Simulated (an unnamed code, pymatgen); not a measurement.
**From a powder pattern to the unit cell**

Radiation: X-rays of λ = 0.6199 Å. One phase. It contains As, S and Al. Its calculated density is 3.19 g/cm³.

Calculated pattern (pymatgen): kinematic powder X-ray diffraction, neutral independent atoms without anomalous dispersion, Lorentz-polarisation factor of an unpolarised beam without monochromator, isotropic B of 0.63 Å² (As), 1.02 Å² (S) and 0.82 Å² (Al). Listed are lines of intensity 2 or more between 2° and 25°.

| 2θ (°) | I |
| --- | --- |
| 6.958 | 8.9 |
| 8.126 | 100.0 |
| 10.390 | 7.6 |
| 12.779 | 10.0 |
| 13.942 | 31.8 |
| 14.714 | 65.7 |
| 16.292 | 4.5 |
| 16.830 | 28.8 |
| 17.418 | 4.7 |
| 18.955 | 21.0 |
| 19.535 | 6.5 |
| 20.323 | 39.5 |
| 20.866 | 21.8 |
| 22.426 | 5.9 |
| 24.079 | 19.2 |

Q: What are the crystal system, the lattice parameters and the possible space groups?

The lines index on tetragonal axes, where 1/d² = (h² + k²)/a² + l²/c². Least squares over the listed lines gives 1/a² = 0.042668 and 1/c² = 0.009582 Å⁻².

```
2θ (°)  1/d² obs  hkl  1/d² calc
 6.958   0.03833  002    0.03833
 8.126   0.05226  101    0.05225
10.390   0.08534  110    0.08534
12.779   0.12892  103    0.12891
13.942   0.15333  004    0.15332
14.714   0.17068  200    0.17067
16.292   0.20899  202    0.20900
16.830   0.22292  211    0.22292
17.418   0.23865  114    0.23865
18.955   0.28222  105    0.28223
19.535   0.29959  213    0.29958
20.323   0.32399  204    0.32399
20.866   0.34134  220    0.34135
22.426   0.39361  301    0.39360
24.079   0.45288  215    0.45290
```

Cell: a = 4.8411 Å, c = 10.2156 Å; volume 239.4 Å³.

All indices obey h+k+l=2n, so the lattice is body-centred (I). The space group sets no further condition on zones or rows. Absences alone leave I4, I-4, I4/m, I422, I4mm, I-4m2, I-42m and I4/mmm; intensities must choose among them.

The cell's mass is ρV/1.6605 = 460 u, which 2 × AlAsS4 (230.16 u each) matches.

Structure used (AlAsS₄, I-4m2 (no. 119)):

```csv
site,atom,x,y,z
2a,As,0,0,0
4f,S,0,1/2,0.0260
4e,S,1/2,1/2,0.2702
2c,Al,0,1/2,1/4
```

A made-up structure: cell and coordinates come from a PBEsol relaxation of a made-up starting structure.

Measured cost of the runs behind these results (AlAsS4), all on 4 threads of Intel Xeon Platinum 8581C at 2.10GHz (Emerald Rapids), shared host:

| program | run | level | atoms | k-mesh | cutoff | wall time |
| --- | --- | --- | --- | --- | --- | --- |
| pymatgen | X-ray powder pattern | – | – | – | – | 1.2 s |
| unnamed code | cell relaxation | PBEsol | 6 | 8×8×8 | 420 eV | 28 s |

[Logs are printed without paths, hosts, clocks, repeated set-up lines and the standing remarks that a program may print on its own settings, such as how far it seeks lower states.]

[A formula made up here can match a known compound.]
